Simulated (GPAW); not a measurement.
# Near-edge structure at the Rh L₃ edge of InRh (Pm-3m), part 2 of 3

Aim: the near-edge shape at the Rh L₃ edge of InRh (Pm-3m), and what the core hole does to it.

GPAW 26.7.0; X-ray absorption from dipole matrix elements to empty bands, plane-wave PAW LDA.

So far. Step 2 (The field without a hole): The mesh shows no gap, so the system is treated as a metal and the core electron is put at the Fermi level (neutral cell). Step 3 (Spectrum without a core hole, Rh atom 2): Main maxima below 30 eV (height): 0.6 eV (2.14), 19.4 eV (0.85) and 26.6 eV (0.81). At an L edge the dipole rule selects empty d (and weakly s) states on the absorber, and the strong line at the onset measures the empty part of its d band.

### Step 5. Spectrum with XCH, Rh atom 2

The holes are 7.1 Å apart. In GPAW the data set carries the hole's charge, so charge=0 means a charged cell and charge=-1 a neutral one. The excited electron is kept in the cell, where it fills the lowest empty states and screens the hole. After the field has converged, empty bands are computed with the density fixed and the dipole matrix elements are summed.

xas.py

```python
import numpy as np
from ase import Atoms
from ase.parallel import parprint, paropen
from gpaw import GPAW, PW, FermiDirac, Mixer, MixerDif, setup_paths
from gpaw.test import gen
setup_paths.insert(0, '.')
gen('Rh', name='fch2p', xcname='LDA', corehole=(2, 1, 1), write_xml=True)
from gpaw.mpi import world
world.barrier()

atoms = Atoms('In9Rh9',
    cell=[[3.196, 0, 6.392],
     [-6.392, 3.196, 0],
     [0, -6.392, 3.196]],
    scaled_positions=[[0.38888889, 0.94444444, 0.72222222],
     [0.83333333, 0.16666667, 0.83333333],
     [0.72222222, 0.61111111, 0.05555556],
     [0.61111111, 0.05555556, 0.27777778],
     [0.27777778, 0.38888889, 0.94444444],
     [0.5, 0.5, 0.5],
     [0.16666667, 0.83333333, 0.16666667],
     [0.05555556, 0.27777778, 0.38888889],
     [0.94444444, 0.72222222, 0.61111111],
     [0, 0, 0],
     [0.44444444, 0.22222222, 0.11111111],
     [0.33333333, 0.66666667, 0.33333333],
     [0.22222222, 0.11111111, 0.55555556],
     [0.88888889, 0.44444444, 0.22222222],
     [0.11111111, 0.55555556, 0.77777778],
     [0.77777778, 0.88888889, 0.44444444],
     [0.66666667, 0.33333333, 0.66666667],
     [0.55555556, 0.77777778, 0.88888889]],
    pbc=True)
atoms.calc = calc = GPAW(legacy_gpaw=True, mode=PW(430), xc='LDA', setups={9: 'fch2p'},
    kpts={'size': (4, 4, 4), 'gamma': True}, occupations=FermiDirac(0.1),
    charge=-1, mixer=Mixer(0.1, 5, 50), maxiter=150,
    convergence={'density': 0.0001}, txt='scf.txt')
energy = atoms.get_potential_energy() + calc.get_reference_energy()
ef = calc.get_fermi_level()
out = dict(energy=energy, fermi=ef, forces=atoms.get_forces().tolist())
parprint(f'all-electron energy {energy:.4f} eV, Fermi level {ef:.4f} eV')
ev = np.array([[calc.get_eigenvalues(k, s) for k in range(len(calc.get_ibz_k_points()))] for s in range(calc.get_number_of_spins())])
out['homo'], out['lumo'], out['counts'] = ev[ev < ef].max(), ev[ev > ef].min(), sorted(set((ev < ef).sum((0, 2)).tolist()))
out['filled'] = (ev[:, 0] < ef).sum(1).tolist()

from ase.units import Ha
from gpaw.xas import dipole_matrix_elements
nb = int(calc.get_number_of_electrons() / 2) + 222
top, nb = nb, nb + 8 + nb // 12
nscf = calc.fixed_density(kpts={'size': (4, 4, 4), 'gamma': True}, nbands=nb,
    convergence={'bands': top, 'eigenstates': 1e-5}, maxiter=60, txt='nscf.txt')
cell = atoms.cell.array
ops = [cell.T @ U.T @ np.linalg.inv(cell.T) for U in nscf.wfs.kd.symmetry.op_scc]
E = np.arange(-6, 34, 0.1)
fwhm = np.interp(E, [4, 25], [2.13, 3.5])
Y, X, zero, highest = 0, 0, 1e9, 1e9
for spin in range(nscf.get_number_of_spins()):
    wfs = nscf.wfs
    A = dipole_matrix_elements(wfs.setups[9])
    eps = np.zeros((wfs.kd.nibzkpts, nb))
    d = np.zeros((3, A.shape[1], wfs.kd.nibzkpts, nb), complex)
    for kpt in wfs.kpt_u:
        if kpt.s == spin and 9 in kpt.P_ani:
            eps[kpt.k] = kpt.eps_n * Ha
            d[:, :, kpt.k] = (kpt.weight * wfs.nspins / 2) ** 0.5 * np.inner(A, kpt.P_ani[9])
    world.sum(eps)
    world.sum(d)
    T = np.einsum('amkn,bmkn->abkn', d, d.conj()).real
    T = sum(np.einsum('ai,ijkn,bj->abkn', R, T, R) for R in ops) / len(ops)
    empty = eps > ef
    zero, highest = min(zero, eps[empty].min()), min(highest, eps[:, top - 1].min())
    lines = [(eps, T, empty)] if spin == 0 else lines + [(eps, T, empty)]
for eps, T, empty in lines:
    f = np.einsum('aakn->akn', T).reshape(3, -1)
    x = eps.ravel() - zero
    w = np.interp(x, E, fwhm) / 2.35482
    g = np.exp(-0.5 * ((E[:, None] - x) / w) ** 2) / (w * (2 * np.pi) ** 0.5)
    Y = Y + (f * empty.ravel()) @ g.T
    X = X + (f * ~empty.ravel()) @ g.T
out.update(E=E.round(2).tolist(), xas=Y.tolist(), xes=X.tolist(), zero=zero, valid=highest - zero, nk=len(eps), nb=nb)
for i in range(0, len(E), 10):
    parprint(f'{E[i]:7.2f}', *(f'{v:10.3e}' for v in Y[:, i]))
import json
with paropen('out.json', 'w') as f:
    json.dump(out, f)
```

Command:

```sh
> OMP_NUM_THREADS=1 mpirun -n 4 gpaw python xas.py
```

Numbers of over 12 decimals in the logs are rounded to 6 here.

The program printed:

```text
Input parameters:
  charge: -1
  convergence: {density: 0.0001}
  kpts: {gamma: True,
         size: (4, 4, 4)}
  maxiter: 150
  mixer: {backend: pulay,
          beta: 0.1,
          method: separate,
          nmaxold: 5,
          weight: 50}
  mode: {ecut: 430.0,
         name: pw}
  occupations: {fixmagmom: False,
                name: fermi-dirac,
                width: 0.1}
  setups: {9: fch2p}

Initialize ...

[... PAW data sets ...]

Reference energy: -2605541.736925  # eV

Spin-paired calculation

[... convergence settings ...]
Symmetries present (total): 6
  [... symmetry matrices ...]

64 k-points: 4 x 4 x 4 Monkhorst-Pack grid + [1/8,1/8,1/8]
14 k-points in the irreducible part of the Brillouin zone
       k-points in crystal coordinates                weights
   0:     0.00000000    0.00000000    0.00000000          1/64
   1:     0.25000000   -0.25000000    0.25000000          2/64
   2:     0.25000000    0.00000000    0.00000000          6/64
   3:     0.25000000    0.00000000    0.25000000          6/64
   4:     0.25000000    0.25000000    0.00000000          6/64
   5:     0.25000000    0.25000000    0.25000000          6/64
   6:     0.50000000    0.00000000    0.00000000          3/64
   7:     0.50000000    0.00000000    0.25000000          6/64
   8:     0.50000000    0.25000000   -0.25000000          6/64
   9:     0.50000000    0.25000000    0.00000000          6/64
          ...
  13:     0.50000000    0.50000000    0.50000000          1/64

Wave functions: Plane wave expansion
  Cutoff energy: 430.000 eV
  Number of coefficients (min, max): 5917, 5994
  Pulay-stress correction: 0.000000 eV/Ang^3 (de/decut=0.000000)
  Using FFTW library
  Wavefunction extrapolation:
    Improved wavefunction reuse through dual PAW basis

Occupation numbers: Fermi-Dirac:
  width: 0.1000  # eV

Eigensolver
   Davidson(niter=2)

Densities:
  Coarse grid: 35*35*35 grid
  Fine grid: 70*70*70 grid
  Total Charge: 0.000000

Density mixing:
  Method: separate
  Backend: pulay
  Linear mixing parameter: 0.1
  old densities: 5
  Width of damping distribution: 1.1
  Damping of long wavelength oscillations: 50

[... Hamiltonian set-up ...]
Number of atoms: 18
Number of atomic orbitals: 189
Number of bands in calculation: 156
Number of valence electrons: 253
Bands to converge: occupied

... initialized

Initializing position-dependent things.

Density initialized from atomic densities
Creating initial wave functions:
  156 bands from LCAO basis set

                 In
              Rh      RIn
            Rh     IRh

         In      In      In
              RIn     Rh
           IRh      Rh
                 In

                      Rh

Atomic positions and initial magnetic moments

Positions:
   0 In    -4.794000   -1.598000    4.794000    ( 0.0000,  0.0000,  0.0000)
   1 In     1.598000   -4.794000    7.990000    ( 0.0000,  0.0000,  0.0000)
   2 In    -1.598000    1.598000    4.794000    ( 0.0000,  0.0000,  0.0000)
   3 In     1.598000   -1.598000    4.794000    ( 0.0000,  0.0000,  0.0000)
   4 In    -1.598000   -4.794000    4.794000    ( 0.0000,  0.0000,  0.0000)
   5 In    -1.598000   -1.598000    4.794000    ( 0.0000,  0.0000,  0.0000)
   6 In    -4.794000    1.598000    1.598000    ( 0.0000,  0.0000,  0.0000)
[...]
15 Rh    -3.196000    0.000000    6.392000    ( 0.0000,  0.0000,  0.0000)
  16 Rh     0.000000   -3.196000    6.392000    ( 0.0000,  0.0000,  0.0000)
  17 Rh    -3.196000   -3.196000    6.392000    ( 0.0000,  0.0000,  0.0000)

Unit cell:
           periodic     x           y           z      points  spacing
  1. axis:    yes    3.196000    0.000000    6.392000    35     0.1793
  2. axis:    yes   -6.392000    3.196000    0.000000    35     0.1793
  3. axis:    yes    0.000000   -6.392000    3.196000    35     0.1793

  Lengths:   7.146473   7.146473   7.146473
  Angles:  113.578178  66.421822 113.578178

Effective grid spacing dv^(1/3) = 0.1899

iter:   1  -138.256688
iter:   2  -131.268465   -1.33  -1.38
iter:   3  -128.403081   -1.43  -1.48
iter:   4  -127.782730   -2.63  -1.64
iter:   5  -127.387680   -2.17  -1.73
iter:   6  -127.205002   -2.61  -2.05
iter:   7  -127.172832   -3.44  -2.57
iter:   8  -127.180874c  -3.66  -2.76
iter:   9  -127.168346c  -3.71  -2.84
iter:  10  -127.168599c  -4.83  -3.13
iter:  11  -127.168807c  -5.08  -3.24
iter:  12  -127.168669c  -5.72  -3.59
iter:  13  -127.168458c  -5.48  -3.74
iter:  14  -127.168483c  -6.42  -4.25c
iter:  15  -127.168484c  -7.08  -4.54c
iter:  16  -127.168483c  -7.94c -4.58c

Converged after 16 iterations.

Dipole moment: (0.000000, 0.000000, -0.000000) |e|*Ang

Energy contributions relative to reference atoms: (reference = -2605541.736925)

Kinetic:       +161.361569
Potential:     -146.692044
External:        +0.000000
XC:            -141.236061
Entropy (-ST):   -0.333392
Local:           -0.435251
SIC:             +0.000000
--------------------------
Free energy:   -127.335179
Extrapolated:  -127.168483

Showing only first 2 kpts
 Kpt  Band  Eigenvalues  Occupancy
  0   124      9.85675    1.99965
  0   125      9.93659    1.99923
  0   126     10.66183    1.29478
  0   127     10.66183    1.29478

  1   124      9.82889    1.99974
  1   125     10.72720    0.97696
  1   126     10.72720    0.97696
[...]
Fermi level: 10.72259

No gap
No difference between direct/indirect transitions

Forces in eV/Ang:
  0 In    0.13394    0.11932    0.13270
  1 In   -0.12775    0.12775   -0.12775
  2 In    0.13270   -0.13394   -0.11932
  3 In   -0.13394   -0.11932   -0.13270
  4 In   -0.13270    0.13394    0.11932
  5 In    0.00000    0.00000    0.00000
  6 In    0.12775   -0.12775    0.12775
[...]
15 Rh   -0.04697   -0.05675    0.03578
 16 Rh   -0.03199    0.03199   -0.03199
 17 Rh   -0.03578   -0.04697   -0.05675
Scalar-relativistic atomic LDA calculation for Rh (Rhodium, Z=45)
Core hole in 2p state (2p occupation: 5.0)
750 radial gridpoints.
|------------------------------------------------|
|------------------------------------------------|
[... the atom generator's iteration count ...]

Energy contributions:
-------------------------
Kinetic:    +4829.239811
XC:          -129.207039
Potential:  -9365.729740
-------------------------
Total:      -4665.696968

state      eigenvalue         ekin         rmax
-----------------------------------------------
1s^2.0 :  -851.346455  1072.340614        0.021
2s^2.0 :  -126.463466   222.705044        0.119
2p^5.0 :  -114.348975   213.559056        0.095
3s^2.0 :   -23.369923    61.924213        0.347
3p^6.0 :   -19.267692    57.849813        0.339
3d^10.0:   -12.655616    52.867088        0.282
4s^2.0 :    -3.613798    15.570894        0.860
4p^6.0 :    -2.410246    12.987048        0.913
4d^8.0 :    -0.678612     7.590810        1.071
5s^1.0 :    -0.461536     1.944474        2.392
5p^0.0 :    -0.271405     1.182496        2.971
-----------------------------------------------
(units: Bohr and Hartree)

Generating PAW setup
Kinetic energy of the core from tauc = 4796.932611663529
Cutoffs:
rc(s)=2.400
rc(p)=2.610
rc(d)=2.350
rc(vbar)=2.390
rc(comp)=2.290
rc(nct)=2.610

Kinetic energy of the core states: 4688.646565
Charge: 1.0
Core electrons: 29.0
Valence electrons: 15.0
Pseudo-core charge: 0.067143
Shape function alpha=1.907
Pseudo-electron charge 4.859126
state    eigenvalue         norm
--------------------------------
5s(1) :    -0.461536     1.051040
*s    :     0.538464
4p(6) :    -2.410246     0.093440
5p(0) :    -0.271405     1.009516
4d(8) :    -0.678612     0.397538
*d    :     0.321388
--------------------------------

Diagonalizing with gridspacing h=0.050

state   all-electron     PAW
-------------------------------
5s:      -0.461536    -0.461784
4p:      -2.410246    -2.410403
4d:      -0.678612    -0.679454
*f:                   -0.022353
-------------------------------
all-electron energy -2605668.9054 eV, Fermi level 10.7226 eV
[...]
31.00  3.875e-06  3.875e-06  3.875e-06
  32.00  3.663e-06  3.663e-06  3.663e-06
  33.00  3.692e-06  3.692e-06  3.692e-06
```

Wall time 8.3 min (4 MPI ranks of Arm Neoverse V2, shared host); peak memory 0.76 GiB.

The Rh L₃ spectrum, Rh atom 2, excited-electron core hole (neutral cell) (energy from the lowest empty level; intensity scaled to a mean of 1 over the first 20 eV):

| E (eV) | intensity |
| --- | --- |
| -2.0 | 0.04 |
| -1.4 | 0.16 |
| -0.8 | 0.44 |
| -0.2 | 0.85 |
| 0.4 | 1.18 |
| 1.0 | 1.28 |
| 1.6 | 1.23 |
| 2.2 | 1.24 |
| 2.8 | 1.34 |
| 3.4 | 1.41 |
| 4.0 | 1.36 |
| 4.6 | 1.28 |
| 5.2 | 1.25 |
| 5.8 | 1.25 |
| 6.4 | 1.22 |
| 7.0 | 1.15 |
| 7.6 | 1.04 |
| 8.2 | 0.92 |
| 8.8 | 0.82 |
| 9.4 | 0.76 |
| 10.0 | 0.73 |
| 10.6 | 0.74 |
| 11.2 | 0.76 |
| 11.8 | 0.78 |
| 12.4 | 0.80 |
| 13.0 | 0.80 |
| 13.6 | 0.81 |
| 14.2 | 0.82 |
| 14.8 | 0.83 |
| 15.4 | 0.82 |
| 16.0 | 0.81 |
| 16.6 | 0.81 |
| 17.2 | 0.84 |
| 17.8 | 0.91 |
| 18.4 | 0.98 |
| 19.0 | 1.03 |
| 19.6 | 1.04 |
| 20.2 | 1.00 |
| 20.8 | 0.95 |
| 21.4 | 0.90 |
| 22.0 | 0.89 |
| 22.6 | 0.89 |
| 23.2 | 0.90 |
| 23.8 | 0.92 |
| 24.4 | 0.94 |
| 25.0 | 0.95 |
| 25.6 | 0.96 |
| 26.2 | 0.97 |
| 26.8 | 0.96 |
| 27.4 | 0.94 |
| 28.0 | 0.91 |
| 28.6 | 0.87 |
| 29.2 | 0.82 |
| 29.8 | 0.76 |
| 30.4 | 0.71 |
| 31.0 | 0.67 |
| 31.6 | 0.65 |

Main maxima below 30 eV (height): 1.0 eV (1.28), 3.4 eV (1.41), 19.4 eV (1.04) and 26.2 eV (0.97). 

### Step 6. Spectrum with FCH, Rh atom 2

The holes are 7.1 Å apart. In GPAW the data set carries the hole's charge, so charge=0 means a charged cell and charge=-1 a neutral one. The excited electron is left out and a uniform background balances the charge. After the field has converged, empty bands are computed with the density fixed and the dipole matrix elements are summed.

Changed against the first core-hole run: core hole to FCH.

Changes to xas.py since step 5:

```diff
@@ -35,3 +35,3 @@
     kpts={'size': (4, 4, 4), 'gamma': True}, occupations=FermiDirac(0.1),
-    charge=-1, mixer=Mixer(0.1, 5, 50), maxiter=150,
+    charge=0, mixer=Mixer(0.1, 5, 50), maxiter=150,
     convergence={'density': 0.0001}, txt='scf.txt')
```

The program printed:

```text
Input parameters:
  convergence: {density: 0.0001}
  kpts: {gamma: True,
         size: (4, 4, 4)}
  maxiter: 150
  mixer: {backend: pulay,
          beta: 0.1,
          method: separate,
          nmaxold: 5,
          weight: 50}
  mode: {ecut: 430.0,
         name: pw}
  occupations: {fixmagmom: False,
                name: fermi-dirac,
                width: 0.1}
  setups: {9: fch2p}

Initialize ...

[...]
*d    :     0.321388
--------------------------------

Diagonalizing with gridspacing h=0.050

state   all-electron     PAW
-------------------------------
5s:      -0.461536    -0.461784
4p:      -2.410246    -2.410403
4d:      -0.678612    -0.679454
*f:                   -0.022353
-------------------------------
all-electron energy -2605679.5691 eV, Fermi level 10.5787 eV
[...]
32.00  3.677e-06  3.677e-06  3.677e-06
  33.00  3.667e-06  3.667e-06  3.667e-06
[key lines of the parts left out:]
Converged after 16 iterations.
Dipole moment: (-0.000000, 0.000000, -0.000000) |e|*Ang
Free energy:   -137.985730
Fermi level: 10.57875
```

Wall time 8.2 min (4 MPI ranks); peak memory 0.75 GiB; 33 min of CPU time.

| E (eV) | first run | this run |
| --- | --- | --- |
| -2.0 | 0.04 | 0.05 |
| -1.0 | 0.33 | 0.42 |
| 0.0 | 0.98 | 1.18 |
| 1.0 | 1.28 | 1.41 |
| 2.0 | 1.22 | 1.22 |
| 3.0 | 1.38 | 1.33 |
| 4.0 | 1.36 | 1.35 |
| 5.0 | 1.25 | 1.23 |
| 6.0 | 1.24 | 1.22 |
| 7.0 | 1.15 | 1.15 |
| 8.0 | 0.96 | 0.97 |
| 9.0 | 0.79 | 0.80 |
| 10.0 | 0.73 | 0.73 |
| 11.0 | 0.75 | 0.74 |
| 12.0 | 0.79 | 0.78 |
| 13.0 | 0.80 | 0.79 |
| 14.0 | 0.81 | 0.80 |
| 15.0 | 0.83 | 0.82 |
| 16.0 | 0.81 | 0.80 |
| 17.0 | 0.83 | 0.81 |
| 18.0 | 0.93 | 0.90 |
| 19.0 | 1.03 | 1.01 |
| 20.0 | 1.01 | 1.01 |
| 21.0 | 0.93 | 0.94 |
| 22.0 | 0.89 | 0.88 |
| 23.0 | 0.89 | 0.88 |
| 24.0 | 0.92 | 0.91 |
| 25.0 | 0.95 | 0.94 |
| 26.0 | 0.97 | 0.96 |
| 27.0 | 0.96 | 0.95 |
| 28.0 | 0.91 | 0.91 |
| 29.0 | 0.83 | 0.84 |
| 30.0 | 0.74 | 0.75 |
| 31.0 | 0.67 | 0.68 |
| 32.0 | 0.64 | 0.63 |

The scaled spectrum changes by 5 % r.m.s. Another feature, at 0.8 eV (1.43), becomes the highest below 24 eV; the one at 3.4 eV (1.41) is now at 3.6 eV (1.38).

The photon energy of the zero moves by -0.08 eV.

### Step 7. Cell without a hole, the energy reference

The cell and mesh change for the next run, so it gets a reference energy of its own.

scf.py

```python
import numpy as np
from ase import Atoms
from ase.parallel import parprint, paropen
from gpaw import GPAW, PW, FermiDirac, Mixer, MixerDif, setup_paths
from gpaw.test import gen
setup_paths.insert(0, '.')
gen('Rh', name='nch2p', xcname='LDA', corehole=(2, 1, 0), write_xml=True)
from gpaw.mpi import world
world.barrier()

atoms = Atoms('InRh',
    cell=[[3.196, 0, 0],
     [0, 3.196, 0],
     [0, 0, 3.196]],
    scaled_positions=[[0.5, 0.5, 0.5],
     [0, 0, 0]],
    pbc=True)
atoms.calc = calc = GPAW(legacy_gpaw=True, mode=PW(430), xc='LDA', setups={1: 'nch2p'},
    kpts={'size': (8, 8, 8), 'gamma': True}, occupations=FermiDirac(0.1),
    charge=0, mixer=Mixer(0.1, 5, 50), maxiter=150,
    convergence={'density': 0.0001}, txt='scf.txt')
energy = atoms.get_potential_energy() + calc.get_reference_energy()
ef = calc.get_fermi_level()
out = dict(energy=energy, fermi=ef, forces=atoms.get_forces().tolist())
parprint(f'all-electron energy {energy:.4f} eV, Fermi level {ef:.4f} eV')
ev = np.array([[calc.get_eigenvalues(k, s) for k in range(len(calc.get_ibz_k_points()))] for s in range(calc.get_number_of_spins())])
out['homo'], out['lumo'], out['counts'] = ev[ev < ef].max(), ev[ev > ef].min(), sorted(set((ev < ef).sum((0, 2)).tolist()))
out['filled'] = (ev[:, 0] < ef).sum(1).tolist()
import json
with paropen('out.json', 'w') as f:
    json.dump(out, f)
```

Command:

```sh
> OMP_NUM_THREADS=1 mpirun -n 4 gpaw python scf.py
```

The program printed:

```text
Input parameters:
  convergence: {density: 0.0001}
  kpts: {gamma: True,
         size: (8, 8, 8)}
  maxiter: 150
  mixer: {backend: pulay,
          beta: 0.1,
          method: separate,
          nmaxold: 5,
          weight: 50}
  mode: {ecut: 430.0,
         name: pw}
  occupations: {fixmagmom: False,
                name: fermi-dirac,
                width: 0.1}
  setups: {1: nch2p}

Initialize ...

[...]
*s    :     0.831624
4p(6) :    -1.857314     0.120652
5p(0) :    -0.035593     0.998302
4d(8) :    -0.225910     0.506540
*d    :     0.774090
--------------------------------

Diagonalizing with gridspacing h=0.050

state   all-electron     PAW
-------------------------------
5s:      -0.168376    -0.168508
4p:      -1.857314    -1.857524
4d:      -0.225910    -0.226752
*f:                    0.069742
-------------------------------
all-electron energy -289856.4248 eV, Fermi level 10.7626 eV
[key lines of the parts left out:]
Converged after 14 iterations.
Dipole moment: (-0.000000, -0.000000, -0.000000) |e|*Ang
Free energy:    -13.019846
Fermi level: 10.76265
```

Run time: 5.2 s. Hardware: 4 MPI ranks; peak memory 0.16 GiB; 20 s of CPU time.

(Part 2 of 3 ends here.)

[Banner, clock and machine lines of the logs are left out without a mark of their own.]

[Logs are printed without paths, hosts, clocks, repeated set-up lines and the standing remarks that a program may print on its own settings, such as how far it seeks lower states.]

[Hosts, paths, dates, database ids (printed as entryN), source tags and the programs' standing remarks are cut or masked in the printed files.]

[Lists of maxima count a maximum above −3 eV only where it reaches 4 % of the highest in the window and stands out from its surroundings by 2 % of it (1.5 % where it reaches 55 %); shoulders and weaker maxima are passed over, and of the rest the first, up to two pre-edge ones and the few strongest are named.]
